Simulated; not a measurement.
# TiSi (model cell, started as layered BN type): from the cell to its phonons, part 2 of 2

How does TiSi (model cell, started as layered BN type) vibrate, and is this structure a minimum?

DFT PBEsol, scalar-relativistic, plane waves, PAW.

So far. Step 3 (Tight relaxation): The forces vanish by symmetry and the pressure is -0.007 GPa, within the tolerances set. The cell now holds 20.05 Å³/atom. The relaxed cell has a = 4.346, c = 4.903 Å (conventional setting).

The structure was built from a prototype and need not be the compound's stable phase.

### Step 4. Linear response at the zone centre

The zone centre comes first: it holds the modes that light can see, as far as symmetry allows. No field response is asked, since the mesh shows no gap.

Input file input.yaml:

```yaml
crystal:
  lattice:
    - [4.3456968558, 0.0, 0.0]
    - [-2.1728484279, 3.7634838742, 0.0]
    - [0.0, 0.0, 4.9033771216]
  atoms:
    - { symbol: Ti, position: [0.3333333333, 0.6666666667, 0.25] }
    - { symbol: Ti, position: [0.6666666667, 0.3333333333, 0.75] }
    - { symbol: Si, position: [0.6666666667, 0.3333333333, 0.25] }
    - { symbol: Si, position: [0.3333333333, 0.6666666667, 0.75] }
kpoints:
  mp_grid: { grid: [12, 12, 8] }
hamiltonian:
  xc: pbesol
scf:
  occupations: { method: methfessel_paxton, width: 0.2 }
output:
  eigenvalues: true
phonons:
  method: dfpt
```

Launch:

```bash
$ dft run input.yaml --threads 4 --pin off --max-ram 7168MiB --backend cpu --events-out ev --progress --plain --runs-dir out
```

Numbers of over 12 decimals in the logs are rounded to 6 here.

Output:

```text
zone centre: on kpoints.mp_grid the ground state, and the responses unless they are solved on pairs of k-points, stand on 215 of the mesh's 1152 k-points, reduced under 4 symmetry operations, with k and −k counted as one. Each operation leaves every solved displacement unchanged or reverses it
[...]
Crystal: 4 atoms, lattice volume = 80.195 Å³
Basis set: ecut = 420 eV, 1547 PW (Γ), exchange–correlation on 60×60×72 points (8 copies of the dense FFT grid, shifted against one another)
Bands: 20, of which v1, the nominal top of the filled ones, is band 16 counted from 1 (15 counted from 0)
Symmetry: 24 space group operations
k-points: 215 of 1152 (irreducible under 4 space group operations, time reversal used)
[...]
SCF iter   1: F=—  HF=-6191.038151 eV  |F-HF|=—  |Δ(HF+E_count)|=         —  Δρ=7.45e-3  dr2=3.69e-2  ethr=1.77e-3  ⟨swp⟩=5.0  Hψ=19767  notcnv=0
[...]
SCF iter  10: F=-6191.025952 eV  HF=-6191.025952 eV  |F-HF|=9.09e-13  |Δ(HF+E_count)|=  1.73e-11  S|Δr|=    0.00e0  Δρ=6.89e-8  dr2=4.36e-12  ethr=1.00e-12  ⟨swp⟩=5.5  Hψ=17948  notcnv=0
SCF 1 converged in 10 iterations: F = -6191.025952 eV  dr2 = 4.36e-12
[...]
DFPT response loops at Γ: preconditioner auto → Kerker (q_TF=auto, 2.341 Å⁻¹) (partly filled bands, converged f_vac=0.000); β = 1.00, the filter's whole step (`scf.mixing.beta` (0.50) is not read by the response loops under this deck's `scf.mixing.preconditioner`; to damp them name `kerker` or `kerker_dos`, under which they read `scf.mixing.beta`, and type it under 1.00, their step now; both keys bind the ground state too); Broyden in place of MSR1
SCF converged after 10 iterations
[...]
Free energy (F): -6191.025952 eV
[...]
Internal energy: -6191.031068 eV  (E = F + TS)
E sigma→0 (E₀):  -6191.027231 eV
Entropy (-TS):   0.005117 eV (1.279 meV/atom)
Fermi energy:    7.901991 eV
[...]
--- Band table (eV; the first three rows and the last of 215) ---
  k-point 0: bands = [... 12 lower, 6.3168, 6.7998, 6.7998, 8.1143, 8.1143, 8.7270, 9.8731, 9.8731]
  k-point 1: bands = [... 12 lower, 6.2876, 6.6803, 6.6803, 8.3124, 8.3124, 8.4836, 9.9265, 9.9265]
  k-point 2: bands = [... 12 lower, 6.2242, 6.4618, 6.4618, 7.8383, 8.7523, 8.7523, 10.0103, 10.0103]
  k-point 214: bands = [... 12 lower, 6.1174, 6.1174, 7.1748, 7.1748, 8.6337, 8.6337, 9.6544, 9.6544]
--- Phonons (Γ-DFPT): 4 representative perturbations + reference, on 215 of 1152 k-points (Σ response iterations 12) ---
  k mesh reduced under 4 symmetry operations, with k and −k counted as one. Each operation leaves every solved displacement unchanged or reverses it
  ASR residual: 2.093e-5 → 0.000e0 eV/Å²; symmetrization residual: 4.081e-6 eV/Å²
  ASR residual per site (eV/Å²): 2.09e-5 2.09e-5 5.62e-6 5.62e-6
  Γ frequencies (cm⁻¹): 0.00 0.00 0.00 114.83 164.07 164.07 335.15 335.15 359.24 359.24 430.56 442.72
  non-analytic LO–TO correction: not included (Born effective charges unavailable; polar crystals: no LO–TO splitting at Γ)
```

It took 35 s on 4 threads of Arm Neoverse V2, shared host; peak memory 1.5 GiB.

Numbers from this step:

```
sum-rule residual before enforcement                    : 2.09e-5 eV/Å²
point group                                             : 6/mmm
highest optical mode at the zone centre (no LO-TO term) : 442.7 cm⁻¹
lowest optical zone-centre mode                         : 114.8 cm⁻¹
```

Patterns of degenerate modes are one choice out of their space. The modes at Γ (shares of kinetic energy by element, %):

```csv
mode,frequency (cm⁻¹),symmetry,Ti %,Si %
1,0.0,acoustic,63,37
2,0.0,acoustic,63,37
3,0.0,acoustic,63,37
4,114.8,B1g,65,35
5,164.1,E2g,66,34
6,164.1,E2g,66,34
7,335.1,E2g,34,66
8,335.1,E2g,34,66
9,359.2,E1u,37,63
10,359.2,E1u,37,63
11,430.6,A2u,37,63
12,442.7,B1g,35,65
```

Displacements in mode 4 (114.8 cm⁻¹), the largest set to 1:
```
Ti1  0.00  0.00 -1.00
Ti2  0.00  0.00  1.00
Si3  0.00  0.00  0.97
Si4  0.00  0.00 -0.97
```

Displacements in mode 5 (164.1 cm⁻¹), the largest set to 1:
```
Ti1  0.11  1.00  0.00
Ti2 -0.11 -1.00  0.00
Si3  0.10  0.94  0.00
Si4 -0.10 -0.94  0.00
```

Before it was imposed, the acoustic sum rule was missed by 2.1e-5 eV/Å². Small misses are needed for a sound result but don't prove that mesh and cutoff are converged. The lowest optical mode is real, 115 cm⁻¹.

### Step 5. The dispersion

Stability and thermal properties need the whole zone. Linear response on a 3×3×2 q mesh gives force constants as far as a supercell of that size would.

input.yaml, as its differences from that of step 4:

```diff
@@ -20 +20,9 @@
   method: dfpt
+  qmesh: [3, 3, 2]
+  temperatures: { t_max: 1000, t_step: 50 }
+  qpath:
+    path:
+      - [[0.0, 0.0, 0.0], [0.5, 0.0, 0.0], [0.33333333, 0.33333333, 0.0], [0.0, 0.0, 0.0], [0.0, 0.0, 0.5], [0.5, 0.0, 0.5], [0.33333333, 0.33333333, 0.5], [0.0, 0.0, 0.5]]
+      - [[0.5, 0.0, 0.5], [0.5, 0.0, 0.0]]
+      - [[0.33333333, 0.33333333, 0.5], [0.33333333, 0.33333333, 0.0]]
+    npoints: 10
```

Output:

```text
Warning: phonons: the dynamical matrix that this run interpolates holds no multipole term above the dipole-dipole one, and a site of this crystal is no centre of inversion, so its interpolated transverse optical and acoustic branches and sound speeds can stay off near Gamma, and the density of states and the thermodynamics with them. What a run solves at a wave vector of phonons.qpoints, Gamma apart, where the deck admits one, is free of this, and under fd what a larger phonons.supercell samples
[...]
Crystal: 4 atoms, lattice volume = 80.195 Å³
Basis set: ecut = 420 eV, 1547 PW (Γ), exchange–correlation on 60×60×72 points (8 copies of the dense FFT grid, shifted against one another)
Bands: 20, of which v1, the nominal top of the filled ones, is band 16 counted from 1 (15 counted from 0)
Symmetry: 24 space group operations
k-points: 95 of 1152
[...]
SCF iter   1: F=—  HF=-6191.038154 eV  |F-HF|=—  |Δ(HF+E_count)|=         —  Δρ=7.45e-3  dr2=3.69e-2  ethr=1.77e-3  ⟨swp⟩=5.0  Hψ=8743  notcnv=0
[...]
SCF iter  10: F=-6191.025952 eV  HF=-6191.025952 eV  |F-HF|=2.73e-12  |Δ(HF+E_count)|=  1.82e-11  S|Δr|=    0.00e0  Δρ=6.87e-8  dr2=4.33e-12  ethr=1.00e-12  ⟨swp⟩=5.4  Hψ=7894  notcnv=0
SCF 1 converged in 10 iterations: F = -6191.025952 eV  dr2 = 4.33e-12
[...]
SCF iter   3: F=-6191.025952 eV  HF=-6191.025952 eV  |F-HF|=1.82e-12  |Δ(HF+E_count)|=  5.46e-12  S|Δr|=    0.00e0  Δρ=8.05e-8  dr2=4.37e-12  ethr=1.00e-12  ⟨swp⟩=2.1  Hψ=3835  notcnv=0
SCF 2 converged in 3 iterations: F = -6191.025952 eV  dr2 = 4.37e-12
phonons: the bands overlap, so this run is a metal and interpolates without the dipole-dipole term. If the crystal is really an insulator or semiconductor, its LO-TO splitting is missing
NSCF: frozen V_eff on 95 k-points
WARN: eigensolver did not converge in 4 slots of this pass, the one above among them; of largest residual over every band (k=20): 1 band(s) unlocked (lowest unlocked band 19, counted from 0; max residual 4.26e-3 eV among the unlocked bands, 4.26e-3 eV over every band); of lowest unlocked band (k=15): band 19
[...]
DFPT response loops at q = (0, 0, 0) (fractional): preconditioner auto → Kerker (q_TF=auto, 2.341 Å⁻¹) (partly filled bands, converged f_vac=0.000); β = 1.00, the filter's whole step (`scf.mixing.beta` (0.50) is not read by the response loops under this deck's `scf.mixing.preconditioner`; to damp them name `kerker` or `kerker_dos`, under which they read `scf.mixing.beta`, and type it under 1.00, their step now; both keys bind the ground state too); Broyden in place of MSR1
[...]
SCF converged after 10 iterations
[...]
Free energy (F): -6191.025952 eV
[...]
Internal energy: -6191.031068 eV  (E = F + TS)
E sigma→0 (E₀):  -6191.027231 eV
Entropy (-TS):   0.005117 eV (1.279 meV/atom)
Fermi energy:    7.901991 eV
[...]
--- Band table (eV; the first three rows and the last of 95) ---
  k-point 0: bands = [... 12 lower, 6.3168, 6.7998, 6.7998, 8.1143, 8.1143, 8.7270, 9.8731, 9.8731]
  k-point 1: bands = [... 12 lower, 6.2876, 6.6803, 6.6803, 8.3124, 8.3124, 8.4836, 9.9265, 9.9265]
  k-point 2: bands = [... 12 lower, 6.2242, 6.4618, 6.4618, 7.8383, 8.7523, 8.7523, 10.0103, 10.0103]
  k-point 94: bands = [... 12 lower, 5.8905, 5.8905, 7.3233, 7.3233, 8.3947, 8.3947, 9.8227, 9.8227]
--- Phonons (Γ-DFPT): 4 representative perturbations + reference (Σ response iterations 12) ---
  ASR residual: 2.879e-5 → 0.000e0 eV/Å²; symmetrization residual: 5.099e-6 eV/Å²
  ASR residual per site (eV/Å²): 2.88e-5 2.88e-5 7.09e-6 7.09e-6
[...]
--- Phonons (arbitrary-q DFPT): 6 irreducible q on the 3×3×2 mesh ---
  q = [0.0000, 0.0000, 0.0000] (star 1, of the zone-centre solve; hermiticity 7.91e-7, symmetrization 2.30e-13): 0.00 0.00 0.00 114.83 164.07 164.07 335.15 335.15 359.24 359.24 430.56 442.72
  q = [0.0000, 0.0000, -0.5000] (star 1, 4 solved perturbations in 620 linear systems a pass and spin channel, the states on 215 of 1152 k-point pairs; hermiticity 7.33e-7, symmetrization 3.68e-11): 94.37 94.37 94.37 94.37 285.88 285.88 347.34 347.34 347.34 347.34 357.36 357.36
  q = [0.0000, 0.3333, 0.0000] (star 6, 6 solved perturbations on 390 of 1152 k-point pairs; hermiticity 6.21e-7, symmetrization 5.61e-14): -21.52 61.51 107.09 155.58 161.19 203.86 320.59 337.27 341.47 372.64 440.03 444.25
[...]
sum rule: each row above includes the acoustic sum rule's correction from the zone centre's row sums; it moved no ω² by more than (0.40 cm⁻¹)²
  mesh force constants: q→R imaginary residual 0.00e0; ASR residual 2.879e-5 → 0.000e0 eV/Å²; symmetrization residual 1.421e-14 eV/Å²
  interpolated dispersion: 93 rows × 12 modes
  density of states and harmonic sums: on the 18×18×14 q-mesh, interpolated from the force constants of a 3×3×2 supercell (no non-analytic term)
  largest difference from the sums on the solved wave vectors: F 9.81e-2 eV, S 1.32e-4 and C_V 3.35e-5 eV/K
  zero-point energy: 0.191659 eV/cell   skipped modes (ω ≤ 0): 43, of them read as no rigid motion or as one in doubt: 40 (1.104e-1 modes/cell left out, lowest -21.66 cm⁻¹)   left out of the sums: 9.26e-3 of the cell's modes: C_V's classical limit lies that fraction below 3 k_B per atom; for a crystal, a wire or a layer, F and S can be off by more, and a phonons.interpolated_qmesh denser along its periods is the remedy for the sampling
```

Run time: 4.6 min. Hardware: 4 threads; peak memory 1.8 GiB; 18 min of CPU time.

This step gave:

- sum-rule residual before enforcement: 2.88e-5 eV/Å²
- lowest frequency on the path: -21.65 cm⁻¹
- highest frequency on the path or at a solved wavevector: 447.8 cm⁻¹
- lowest mode on the q mesh (acoustic modes at Γ apart): -21.52 cm⁻¹

Frequencies (cm⁻¹) solved at each irreducible wavevector; negative means imaginary. Frequencies by wavevector, by row:

```csv
q in reciprocal lattice units,star,mode 1,mode 2,mode 3,mode 4,mode 10,mode 11,mode 12
0 0 0,1,0,0,0,114.8,359.2,430.6,442.7
0 0 -0.5,1,94.4,94.4,94.4,94.4,347.3,357.4,357.4
0 0.3333 0,6,-21.5,61.5,107.1,155.6,372.6,440,444.2
0 0.3333 -0.5,6,88.3,88.3,173.5,173.5,357.4,361.6,361.6
0.3333 0.3333 0,2,46.3,91,91,128,373.5,444.8,444.8
0.3333 0.3333 -0.5,2,64.7,64.7,230,230,362.7,363.2,363.2
```

Interpolated from a 3×3×2 q mesh. Phonon branches along the path, in cm⁻¹:

```csv
point,branch 1,branch 2,branch 3,branch 4,branch 9,branch 10,branch 11,branch 12
Γ,0,0,0,115,359,359,431,443
halfway,-20,49,110,126,347,369,439,442
M,-22,74,103,153,343,376,440,448
halfway,31,79,100,139,347,375,442,447
K,46,91,91,128,350,374,445,445
halfway,11,56,108,138,344,370,441,442
Γ,0,0,0,115,359,359,431,443
halfway,41,41,144,144,356,356,409,412
A,94,94,94,94,347,347,357,357
halfway,90,90,147,147,354,354,360,360
L,88,88,203,203,360,360,363,363
halfway,75,75,216,216,362,362,363,363
H,65,65,230,230,363,363,363,363
halfway,84,84,163,163,356,356,361,361
A,94,94,94,94,347,347,357,357
jump to L,88,88,203,203,360,360,363,363
halfway,34,134,180,198,348,371,413,422
M,-22,74,103,153,343,376,440,448
jump to H,65,65,230,230,363,363,363,363
halfway,41,108,192,192,354,371,419,419
K,46,91,91,128,350,374,445,445
```

Tetrahedra on a 18×18×14 mesh, mean over bins of 5 cm-1. Interpolated from a 3×3×2 q mesh. The phonon density of states by wavenumber; read off at these points:

```csv
wavenumber (cm⁻¹),phonon density of states (1/cm⁻¹/cell)
-22,4.1e-4
-8,0.00497
8,0.00495
28,0.0137
42,0.0201
58,0.0135
72,0.0156
92,0.0181
108,0.0266
122,0.0330
138,0.0250
158,0.0328
172,0.021
188,0.0279
202,0.0345
222,0.0283
238,0.00922
252,0.00891
268,0.00961
288,0.0190
302,0.0232
312,0.0562
318,0.0555
332,0.0419
348,0.0841
352,0.0655
368,0.0819
382,0.0152
398,0.0159
418,0.0200
432,0.0353
438,0.0478
448,0.00839
```

The partial phonon density of states has structure finer than the step of the table below, so its rows give means over 10 cm⁻¹, whole bins alone (the curve runs from -31.6 to 471 cm⁻¹). Peaks (cm⁻¹: height): Si 123.3: 0.0116, 316.2: 0.0459, 347.8: 0.0504, 366.8: 0.0611, 385.7: 0.0178, 411.0: 0.0180, 439.5: 0.0280; Ti 37.9: 0.0160, 126.5: 0.0219, 208.7: 0.0314, 259.3: 0.0155, 290.9: 0.0219, 347.8: 0.0258, 439.5: 0.0163.

Phonopy on the run's constants, 15x15x11 mesh, Gaussian sigma 3.6 cm-1. Interpolated from a 3×3×2 q mesh. Partial phonon density of states against wavenumber; means over each step; values in 1/cm⁻¹/cell:

```csv
wavenumber (cm⁻¹),Si,Ti
-20,0.00154,0.00243
-10,0.00265,0.00422
0,9.6e-4,0.00155
10,0.00141,0.00227
20,0.00479,0.00766
30,0.00508,0.00821
40,0.00818,0.0134
50,0.00452,0.00757
60,0.00565,0.00958
70,0.00550,0.00947
80,0.00640,0.0111
90,0.00640,0.0113
100,0.00857,0.0152
110,0.00737,0.0135
120,0.0103,0.0192
130,0.0109,0.0210
140,0.0103,0.0205
150,0.00934,0.0190
160,0.00889,0.0186
170,0.00781,0.0176
180,0.00541,0.0147
190,0.00694,0.0209
200,0.00708,0.0258
210,0.00730,0.0300
220,0.00515,0.0261
230,0.00140,0.0150
240,0.00164,0.00695
250,0.00272,0.00770
260,0.00412,0.0122
270,7.5e-4,0.00276
280,8.2e-4,0.00685
290,0.00265,0.0183
300,0.0134,0.00746
310,0.0371,0.00571
320,0.0416,0.0103
330,0.0326,0.0121
340,0.0401,0.0193
350,0.0470,0.0243
360,0.0497,0.0213
370,0.0485,0.0207
380,0.0156,0.00670
390,0.0158,0.00541
400,0.00662,0.00272
410,0.0156,0.00744
420,0.0124,0.00648
430,0.0211,0.0118
440,0.0242,0.0141
450,0.00590,0.00351
460,5.7e-5,3.5e-5
```

Symmetry leaves 6 wavevectors to solve. The lowest mode among them, the acoustic zeros apart, lies at q = (0, 0.333, 0) and is imaginary, 21.5i cm⁻¹, so the energy falls along it.

### Step 6. Another isotope, element Si, natural mass 28.085 amu

An isotope changes the mass and not the force constants, so no new electronic calculation is needed; the shifts show which modes move this element.

The same force constants with the mass of Si changed from 28.085 to 29.974 u (phonopy, no LO-TO term). Both lists are sorted by frequency; levels can cross, so a row need not hold one and the same mode. Modes under 3 cm⁻¹ are left out. Isotope shifts, by row, the first 40 of 45 rows:

```csv
q,rank,natural mass (cm⁻¹),changed mass (cm⁻¹)
0 0 0,4,114.8,113.5
0 0 0,5,164.1,162.2
0 0 0,6,164.1,162.2
0 0 0,7,335.1,328.2
0 0 0,8,335.1,328.2
0 0 0,9,359.2,352
0 0 0,10,359.2,352
0 0 0,11,430.6,421.9
0 0 0,12,442.7,433.6
0 0 -0.5,1,94.37,93.25
0 0 -0.5,2,94.37,93.25
0 0 -0.5,3,94.37,93.25
0 0 -0.5,4,94.37,93.25
0 0 -0.5,5,285.9,285.7
0 0 -0.5,6,285.9,285.7
0 0 -0.5,7,347.3,340.3
0 0 -0.5,8,347.3,340.3
0 0 -0.5,9,347.3,340.3
0 0 -0.5,10,347.3,340.3
0 0 -0.5,11,357.4,346.1
0 0 -0.5,12,357.4,346.1
0 0.3333 0,1,-21.52,-21.24
0 0.3333 0,2,61.5,60.74
0 0.3333 0,3,107.1,105.8
0 0.3333 0,4,155.6,153.9
0 0.3333 0,5,161.2,159.6
0 0.3333 0,6,203.9,202.6
0 0.3333 0,7,320.6,312.2
0 0.3333 0,8,337.3,329.7
0 0.3333 0,9,341.5,334.2
0 0.3333 0,10,372.6,365.4
0 0.3333 0,11,440,431.2
0 0.3333 0,12,444.2,435.4
0 0.3333 -0.5,1,88.31,87.23
0 0.3333 -0.5,2,88.31,87.23
0 0.3333 -0.5,3,173.5,172
0 0.3333 -0.5,4,173.5,172
0 0.3333 -0.5,5,295.9,295.7
0 0.3333 -0.5,6,295.9,295.7
0 0.3333 -0.5,7,327.1,319.3
```

A mode of this element alone would shift by -3.20 %. The highest zone-centre frequency without the field goes from 442.7 to 433.6 cm⁻¹ (-2.1 %). The product of the frequency ratios over all optical modes at Γ is 0.853; the product rule, (m/m′)^(3k/2) (M′/M)^(3/2) with k = 2 such atoms and M the mass of the cell, gives 0.853.

### Step 7. Isotope substitution, element Ti, natural mass 47.867 amu

The same for Ti, from 47.87 to 49.94 u.

The same force constants with the mass of Ti changed from 47.867 to 49.945 u (phonopy, no LO-TO term). Both lists are sorted by frequency; levels can cross, so a row need not hold one and the same mode. Modes under 3 cm⁻¹ are left out. Isotope shifts, by row, the first 40 of 45 rows:

```csv
q,rank,natural mass (cm⁻¹),changed mass (cm⁻¹)
0 0 0,4,114.8,113.2
0 0 0,5,164.1,161.8
0 0 0,6,164.1,161.8
0 0 0,7,335.1,332.8
0 0 0,8,335.1,332.8
0 0 0,9,359.2,356.5
0 0 0,10,359.2,356.5
0 0 0,11,430.6,427.2
0 0 0,12,442.7,439.4
0 0 -0.5,1,94.37,93.08
0 0 -0.5,2,94.37,93.08
0 0 -0.5,3,94.37,93.08
0 0 -0.5,4,94.37,93.08
0 0 -0.5,5,285.9,279.9
0 0 -0.5,6,285.9,279.9
0 0 -0.5,7,347.3,344.7
0 0 -0.5,8,347.3,344.7
0 0 -0.5,9,347.3,344.7
0 0 -0.5,10,347.3,344.7
0 0 -0.5,11,357.4,357.3
0 0 -0.5,12,357.4,357.3
0 0.3333 0,1,-21.52,-21.24
0 0.3333 0,2,61.5,60.69
0 0.3333 0,3,107.1,105.7
0 0.3333 0,4,155.6,153.4
0 0.3333 0,5,161.2,158.8
0 0.3333 0,6,203.9,200.3
0 0.3333 0,7,320.6,319.4
0 0.3333 0,8,337.3,335.2
0 0.3333 0,9,341.5,339.1
0 0.3333 0,10,372.6,369.6
0 0.3333 0,11,440,436.6
0 0.3333 0,12,444.2,440.8
0 0.3333 -0.5,1,88.31,87.12
0 0.3333 -0.5,2,88.31,87.12
0 0.3333 -0.5,3,173.5,170.7
0 0.3333 -0.5,4,173.5,170.7
0 0.3333 -0.5,5,295.9,289.7
0 0.3333 -0.5,6,295.9,289.7
0 0.3333 -0.5,7,327.1,325.5
```

A mode of this element alone would shift by -2.10 %. The highest zone-centre frequency without the field goes from 442.7 to 439.4 cm⁻¹ (-0.7 %). The product of the frequency ratios over all optical modes at Γ is 0.917; the product rule, (m/m′)^(3k/2) (M′/M)^(3/2) with k = 2 such atoms and M the mass of the cell, gives 0.917.

### Step 8. Outcome

| Quantity | Value |
| --- | --- |
| space group after relaxation (within 0.01 Å) | P6_3/mmc |
| volume per atom | 20.0 Å³ |
| electronic character | no gap on this mesh |
| highest optical mode at the zone centre (no LO-TO term) | 443 cm⁻¹ |
| lowest optical zone-centre mode | 115 cm⁻¹ |
| lowest mode on the q mesh (acoustic modes at Γ apart) | -21.5 cm⁻¹ |
| highest frequency on the path or at a solved wavevector | 448 cm⁻¹ |
| imaginary modes on the 3×3×2 q mesh | yes |

In words: Modes are clearly imaginary (beyond 10i cm⁻¹) at 1 of the 6 irreducible wavevectors, most at q = (0, 0.333, 0) (21.5i cm⁻¹), so this structure is not a minimum of the energy. The optical modes at Γ span 115 to 443 cm⁻¹. The highest mode in this list at Γ, 442.7 cm⁻¹, has its largest share on Si (65 % of the kinetic energy). With no gap, or one that is small against the smearing, the frequencies hang on the k mesh and the smearing, most of all near Kohn anomalies. A phonon run warned that its eigensolver left some bands unconverged in a pass. The starting cell was built on a prototype and not taken from a measurement, so the phase need not exist. These are harmonic frequencies at zero temperature: anharmonic shifts, linewidths and thermal expansion are left out.

[Logs are printed without paths, hosts, clocks, repeated set-up lines and the standing remarks that a program may print on its own settings, such as how far it seeks lower states.]

[Hosts, paths, dates, database ids (printed as entryN), source tags and the programs' standing remarks are cut or masked in the printed files.]
